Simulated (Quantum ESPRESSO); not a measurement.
# Carriers in HfPbS3 (invented, perovskite type), part 3 of 7

Wanted: the gap, valleys, effective masses and constant-relaxation-time transport of HfPbS3 (invented, perovskite type).

Quantum ESPRESSO 7.5; DFT PBE, scalar-relativistic, plane waves, SG15 norm-conserving pseudopotentials.

So far, gap on the ground-state mesh (eV): step 2 (a first look on a coarse mesh) 0.694; step 3 (relaxing the structure) 0.711. The relaxed cell has a = 4.970 Å (conventional setting).

## (4) Ground state

The self-consistent density of the unstrained cell, on which its band runs build.

scf.in reads:

```
&control
   calculation = 'scf'
   prefix = 'x'
   outdir = './tmp'
   pseudo_dir = './pseudo'
   tprnfor = .true.
   tstress = .true.
/
&system
   ibrav = 0
   nat = 5
   ntyp = 3
   ecutwfc = 60.0
   occupations = 'fixed'
   nbnd = 31
/
&electrons
   conv_thr = 1.0d-12
   mixing_beta = 0.7
   electron_maxstep = 100
/
ATOMIC_SPECIES
 Pb    207.2000  Pb.upf
 Hf    178.4900  Hf.upf
 S      32.0600  S.upf
CELL_PARAMETERS angstrom
     4.970055794    0.000000000    0.000000000
     0.000000000    4.970055794    0.000000000
     0.000000000    0.000000000    4.970055794
ATOMIC_POSITIONS crystal
 Pb     0.000000000   0.000000000   0.000000000
 Hf     0.500000000   0.500000000   0.500000000
 S      0.500000000   0.500000000   0.000000000
 S      0.500000000   0.000000000   0.500000000
 S      0.000000000   0.500000000   0.500000000
K_POINTS automatic
 6 6 6 0 0 0
```

Command:

```bash
$ OMP_NUM_THREADS=1 mpirun -n 4 pw.x -nk 4 -in scf.in > scf.out
```

Log:

```text
[banner, memory and clock lines left out]
Program PWSCF v.7.5

     Message from routine setup:
     using ibrav=0 with symmetry is DISCOURAGED, use correct ibrav instead

     G-vector sticks info

     bravais-lattice index     =            0
     lattice parameter (alat)  =       9.3920  a.u.
     unit-cell volume          =     828.4769 (a.u.)^3
     number of atoms/cell      =            5
     number of atomic types    =            3
     number of electrons       =        58.00
     number of Kohn-Sham states=           31
     kinetic-energy cutoff     =      60.0000  Ry
     charge density cutoff     =     240.0000  Ry
     scf convergence threshold =      1.0E-12
     mixing beta               =       0.7000
     number of iterations used =            8  plain     mixing
     Exchange-correlation= PBE
                           (   1   4   3   4   0   0   0)

     celldm(1)=   9.392044  celldm(2)=   0.000000  celldm(3)=   0.000000
     celldm(4)=   0.000000  celldm(5)=   0.000000  celldm(6)=   0.000000

     crystal axes: (cart. coord. in units of alat)
               a(1) = (   1.000000   0.000000   0.000000 )
               a(2) = (   0.000000   1.000000   0.000000 )
               a(3) = (   0.000000   0.000000   1.000000 )

     reciprocal axes: (cart. coord. in units 2 pi/alat)
               b(1) = (  1.000000  0.000000  0.000000 )
               b(2) = (  0.000000  1.000000  0.000000 )
               b(3) = (  0.000000  0.000000  1.000000 )

     PseudoPot. # 1 for Pb read from file:
     ./pseudo/Pb.upf
     Pseudo is Norm-conserving, Zval = 14.0
     Using radial grid of  602 points,  8 beta functions with:
                l(1) =   0
                l(2) =   0
                l(3) =   1
                l(4) =   1
                l(5) =   2
                l(6) =   2
                l(7) =   3
                l(8) =   3

     PseudoPot. # 2 for Hf read from file:
     ./pseudo/Hf.upf
     Pseudo is Norm-conserving, Zval = 26.0
     Using radial grid of  602 points,  8 beta functions with:
                l(1) =   0
                l(2) =   0
                l(3) =   1
                l(4) =   1
                l(5) =   2
                l(6) =   2
                l(7) =   3
                l(8) =   3

     PseudoPot. # 3 for S  read from file:
     ./pseudo/S.upf
     Pseudo is Norm-conserving, Zval =  6.0
     Using radial grid of  602 points,  4 beta functions with:
                l(1) =   0
                l(2) =   0
                l(3) =   1
                l(4) =   1

     atomic species   valence    mass     pseudopotential
     Pb               14.00   207.20000     Pb( 1.00)
     Hf               26.00   178.49000     Hf( 1.00)
     S                 6.00    32.06000     S ( 1.00)

     48 Sym. Ops., with inversion, found

   Cartesian axes

     site n.     atom                  positions (alat units)
         1        Pb     tau(   1) = (   0.0000000   0.0000000   0.0000000  )
         2        Hf     tau(   2) = (   0.5000000   0.5000000   0.5000000  )
         3        S      tau(   3) = (   0.5000000   0.5000000   0.0000000  )
         4        S      tau(   4) = (   0.5000000   0.0000000   0.5000000  )
         5        S      tau(   5) = (   0.0000000   0.5000000   0.5000000  )

     number of k points=    20
                       cart. coord. in units 2pi/alat
        k(    1) = (   0.0000000   0.0000000   0.0000000), wk =   0.0092593
        k(    2) = (   0.0000000   0.0000000   0.1666667), wk =   0.0555556
        k(    3) = (   0.0000000   0.0000000   0.3333333), wk =   0.0555556
        k(    4) = (   0.0000000   0.0000000  -0.5000000), wk =   0.0277778
        k(    5) = (   0.0000000   0.1666667   0.1666667), wk =   0.1111111
        k(    6) = (   0.0000000   0.1666667   0.3333333), wk =   0.2222222
        k(    7) = (   0.0000000   0.1666667  -0.5000000), wk =   0.1111111
        k(    8) = (   0.0000000   0.3333333   0.3333333), wk =   0.1111111
        k(    9) = (   0.0000000   0.3333333  -0.5000000), wk =   0.1111111
        k(   10) = (   0.0000000  -0.5000000  -0.5000000), wk =   0.0277778
        k(   11) = (   0.1666667   0.1666667   0.1666667), wk =   0.0740741
        k(   12) = (   0.1666667   0.1666667   0.3333333), wk =   0.2222222
        k(   13) = (   0.1666667   0.1666667  -0.5000000), wk =   0.1111111
        k(   14) = (   0.1666667   0.3333333   0.3333333), wk =   0.2222222
        k(   15) = (   0.1666667   0.3333333  -0.5000000), wk =   0.2222222
        k(   16) = (   0.1666667  -0.5000000  -0.5000000), wk =   0.0555556
        k(   17) = (   0.3333333   0.3333333   0.3333333), wk =   0.0740741
        k(   18) = (   0.3333333   0.3333333  -0.5000000), wk =   0.1111111
        k(   19) = (   0.3333333  -0.5000000  -0.5000000), wk =   0.0555556
        k(   20) = (  -0.5000000  -0.5000000  -0.5000000), wk =   0.0092593

     Dense  grid:    52035 G-vectors     FFT dimensions: (  48,  48,  48)

     Initial potential from superposition of free atoms

     starting charge      57.7454, renormalised to      58.0000
     Starting wfcs are random

     per-process dynamical memory:    54.5 Mb

     Self-consistent Calculation

     iteration #  1     ecut=    60.00 Ry     beta= 0.70
     Davidson diagonalization with overlap
     ethr =  1.00E-02,  avg # of iterations = 15.8

     total energy              =    -621.74569792 Ry
     estimated scf accuracy    <       0.61823742 Ry

     iteration #  2     ecut=    60.00 Ry     beta= 0.70
     Davidson diagonalization with overlap
     ethr =  1.07E-03,  avg # of iterations =  4.5

     total energy              =    -621.90532288 Ry
     estimated scf accuracy    <       0.53505092 Ry

     iteration #  3     ecut=    60.00 Ry     beta= 0.70
     Davidson diagonalization with overlap
     ethr =  9.23E-04,  avg # of iterations =  2.8

     total energy              =    -622.01977420 Ry
     estimated scf accuracy    <       0.00377811 Ry

     iteration #  4     ecut=    60.00 Ry     beta= 0.70
     Davidson diagonalization with overlap
     ethr =  6.51E-06,  avg # of iterations =  7.3

     total energy              =    -622.02250532 Ry
     estimated scf accuracy    <       0.00592289 Ry

     iteration #  5     ecut=    60.00 Ry     beta= 0.70
     Davidson diagonalization with overlap
     ethr =  6.51E-06,  avg # of iterations =  4.4

     total energy              =    -622.02426983 Ry
     estimated scf accuracy    <       0.00071382 Ry

     iteration #  6     ecut=    60.00 Ry     beta= 0.70
     Davidson diagonalization with overlap
     ethr =  1.23E-06,  avg # of iterations =  3.0

     total energy              =    -622.02430773 Ry
     estimated scf accuracy    <       0.00008058 Ry

     iteration #  7     ecut=    60.00 Ry     beta= 0.70
     Davidson diagonalization with overlap
     ethr =  1.39E-07,  avg # of iterations =  4.7

     total energy              =    -622.02434102 Ry
     estimated scf accuracy    <       0.00003405 Ry

     iteration #  8     ecut=    60.00 Ry     beta= 0.70
     Davidson diagonalization with overlap
     ethr =  5.87E-08,  avg # of iterations =  3.5

     total energy              =    -622.02435088 Ry
     estimated scf accuracy    <       0.00000135 Ry

     iteration #  9     ecut=    60.00 Ry     beta= 0.70
     Davidson diagonalization with overlap
     ethr =  2.33E-09,  avg # of iterations =  3.5

     total energy              =    -622.02435095 Ry
     estimated scf accuracy    <       0.00000025 Ry

     iteration # 10     ecut=    60.00 Ry     beta= 0.70
     Davidson diagonalization with overlap
     ethr =  4.36E-10,  avg # of iterations =  4.2

     total energy              =    -622.02435104 Ry
     estimated scf accuracy    <       0.00000001 Ry

     iteration # 11     ecut=    60.00 Ry     beta= 0.70
     Davidson diagonalization with overlap
     ethr =  1.80E-11,  avg # of iterations =  4.0

     total energy              =    -622.02435104 Ry
     estimated scf accuracy    <          2.0E-09 Ry

     iteration # 12     ecut=    60.00 Ry     beta= 0.70
     Davidson diagonalization with overlap
     ethr =  3.53E-12,  avg # of iterations =  4.3

     total energy              =    -622.02435104 Ry
     estimated scf accuracy    <          5.4E-12 Ry

     iteration # 13     ecut=    60.00 Ry     beta= 0.70
     Davidson diagonalization with overlap
     ethr =  1.00E-13,  avg # of iterations =  4.3

     total energy              =    -622.02435104 Ry
     estimated scf accuracy    <          3.2E-12 Ry

     iteration # 14     ecut=    60.00 Ry     beta= 0.70
     Davidson diagonalization with overlap
     ethr =  1.00E-13,  avg # of iterations =  1.1

     End of self-consistent calculation

          k = 0.0000 0.0000 0.0000 (  6619 PWs)   bands (ev):

   -52.5936 -21.2507 -21.2507 -21.2507  -7.9548  -7.9548  -7.9430  -7.9430
    -7.9430  -3.4075  -2.4951  -2.4474  -2.4474  -2.4474  -2.4289  -2.4289
    -2.4289  -1.9778  -1.9778   1.8725   6.0484   6.0484   6.0484   8.5379
     8.5379   8.5379   8.9260   8.9260   8.9260  10.5591  10.5591

          k = 0.0000 0.0000 0.1667 (  6523 PWs)   bands (ev):

   -52.5934 -21.2536 -21.2507 -21.2507  -7.9544  -7.9531  -7.9436  -7.9436
    -7.9430  -3.3032  -2.4951  -2.4542  -2.4474  -2.4471  -2.4471  -2.4287
    -2.4287  -1.9744  -1.9390   1.7678   6.0362   6.1366   6.1366   8.1419
     8.1419   8.3456   8.4266   8.8601   8.8601  10.5772  11.2663

          k = 0.0000 0.0000 0.3333 (  6515 PWs)   bands (ev):

   -52.5933 -21.2592 -21.2505 -21.2505  -7.9535  -7.9497  -7.9448  -7.9448
    -7.9429  -3.0559  -2.5142  -2.4952  -2.4475  -2.4466  -2.4466  -2.4285
    -2.4285  -1.9676  -1.8903   1.6120   5.5974   6.3972   6.3972   7.4234
     7.4234   8.1281   8.2237   8.9436   8.9436  10.6140  11.0588

          k = 0.0000 0.0000-0.5000 (  6480 PWs)   bands (ev):

   -52.5933 -21.2620 -21.2505 -21.2505  -7.9531  -7.9480  -7.9454  -7.9454
    -7.9428  -2.8873  -2.5715  -2.4952  -2.4476  -2.4464  -2.4464  -2.4283
    -2.4283  -1.9642  -1.8849   1.5664   5.2304   6.8227   6.8227   6.8291
     6.8291   8.1303   8.3597   9.0038   9.0038  10.4574  10.6328

          k = 0.0000 0.1667 0.1667 (  6541 PWs)   bands (ev):

   -52.5934 -21.2535 -21.2535 -21.2506  -7.9534  -7.9520  -7.9444  -7.9436
    -7.9436  -3.2005  -2.4952  -2.4691  -2.4472  -2.4472  -2.4469  -2.4340
    -2.4286  -1.9504  -1.9156   1.6774   6.0668   6.0824   6.2228   7.4809
     8.0307   8.2508   8.5140   8.5501   8.6933  11.2291  11.3376

          k = 0.0000 0.1667 0.3333 (  6503 PWs)   bands (ev):

   -52.5933 -21.2591 -21.2533 -21.2505  -7.9524  -7.9489  -7.9461  -7.9448
[...]
7.4566   7.9279   8.4684   8.4846   8.7155  11.1265  11.3160

          k = 0.0000 0.1667-0.5000 (  6510 PWs)   bands (ev):

[...]
6.9046   8.0417   8.3141   8.5168   8.6637  11.0009  11.3436

          k = 0.0000 0.3333 0.3333 (  6500 PWs)   bands (ev):

[...]
7.4214   7.4259   7.9347   7.9394   9.2504  11.2877  11.5119

          k = 0.0000 0.3333-0.5000 (  6494 PWs)   bands (ev):

[...]
7.0895   7.4563   7.4758   7.8655   9.4237  11.0151  11.9336

          k = 0.0000-0.5000-0.5000 (  6496 PWs)   bands (ev):

[...]
7.1386   7.1960   7.1960   7.5045   9.7418  10.7263  12.3964

          k = 0.1667 0.1667 0.1667 (  6490 PWs)   bands (ev):

[...]
7.4257   7.8471   8.6190   8.6190   8.7917  11.0979  11.5928

          k = 0.1667 0.1667 0.3333 (  6508 PWs)   bands (ev):

[...]
7.0616   7.6470   8.3565   8.7576   8.8452  10.7367  11.6343

          k = 0.1667 0.1667-0.5000 (  6486 PWs)   bands (ev):

[...]
7.0534   7.5017   8.1792   8.8106   8.8140  10.8743  11.5627

          k = 0.1667 0.3333 0.3333 (  6510 PWs)   bands (ev):

[...]
6.7178   7.1438   8.4661   8.5555   9.2758  10.9038  11.8164

          k = 0.1667 0.3333-0.5000 (  6514 PWs)   bands (ev):

[...]
6.6301   6.9276   8.3215   8.5696   9.4325  11.2833  11.5812

          k = 0.1667-0.5000-0.5000 (  6512 PWs)   bands (ev):

[...]
6.1497   6.9041   8.3893   8.3893   9.7428  11.1919  12.0844

          k = 0.3333 0.3333 0.3333 (  6497 PWs)   bands (ev):

[...]
6.2090   6.3566   9.1587   9.1587   9.3859  10.9217  12.0030

          k = 0.3333 0.3333-0.5000 (  6486 PWs)   bands (ev):

[...]
-7.9444  -2.5681  -2.5519  -2.5251  -2.4955  -2.4460  -2.4457  -2.4457
    -1.9886  -1.7478  -1.7221   1.4504   4.4304   5.4505   5.6281   5.9348
     6.0609   6.1754   9.2491   9.2611   9.5199  11.5570  11.6637

          k = 0.3333-0.5000-0.5000 (  6500 PWs)   bands (ev):

   -52.5932 -21.2614 -21.2614 -21.2586  -7.9506  -7.9491  -7.9491  -7.9451
    -7.9436  -2.5496  -2.5496  -2.5410  -2.4956  -2.4457  -2.4457  -2.4454
    -1.8601  -1.6990  -1.6990   1.4907   4.1722   5.4298   5.4298   5.4874
     5.8671   6.1156   9.4034   9.4034   9.7450  11.9429  12.0166

          k =-0.5000-0.5000-0.5000 (  6488 PWs)   bands (ev):

   -52.5931 -21.2614 -21.2614 -21.2614  -7.9503  -7.9503  -7.9503  -7.9435
    -7.9435  -2.5477  -2.5477  -2.5477  -2.4957  -2.4454  -2.4454  -2.4454
    -1.6807  -1.6807  -1.6807   1.5863   3.9144   5.1870   5.1870   5.1870
     5.8716   5.8716   9.7461   9.7461   9.7461  12.2426  12.2426

     highest occupied, lowest unoccupied level (ev):     9.7461   10.4574

!    total energy              =    -622.02435104 Ry
     estimated scf accuracy    <          2.8E-13 Ry

     The total energy is the sum of the following terms:
     one-electron contribution =    -356.43302977 Ry
     hartree contribution      =     212.75575173 Ry
     xc contribution           =     -65.91619607 Ry
     ewald contribution        =    -412.43087693 Ry

     convergence has been achieved in  14 iterations

     Forces acting on atoms (cartesian axes, Ry/au):

     atom    1 type  1   force =     0.00000000    0.00000000    0.00000000
     atom    2 type  2   force =     0.00000000    0.00000000    0.00000000
     atom    3 type  3   force =     0.00000000    0.00000000    0.00000000
     atom    4 type  3   force =     0.00000000    0.00000000    0.00000000
     atom    5 type  3   force =     0.00000000    0.00000000    0.00000000

     Total force =     0.000000     Total SCF correction =     0.000000

     Computing stress (Cartesian axis) and pressure

          total   stress  (Ry/bohr**3)                   (kbar)     P=       -0.37
  -0.00000249   0.00000000   0.00000000           -0.37        0.00        0.00
   0.00000000  -0.00000249   0.00000000            0.00       -0.37        0.00
   0.00000000   0.00000000  -0.00000249            0.00        0.00       -0.37

     XML data file, charge density, pseudopotentials, collected wavefunctions
```

It took 30 s on 4 MPI ranks of Intel Xeon Platinum 8259CL at 2.50GHz (Skylake/Cascade Lake), shared host; peak memory 0.12 GiB; 2 min of CPU time.

At this level the gap is 0.71 eV on the k-mesh of the self-consistent run, which can miss the band edges.

[end of part 3 of 7]

[Launcher and loader lines and one remark on files are left out of these logs.]

[Logs are printed without paths, hosts, clocks, repeated set-up lines and the standing remarks that a program may print on its own settings, such as how far it seeks lower states.]

[Hosts, paths, dates, database ids (printed as entryN), source tags and the programs' standing remarks are cut or masked in the printed files.]
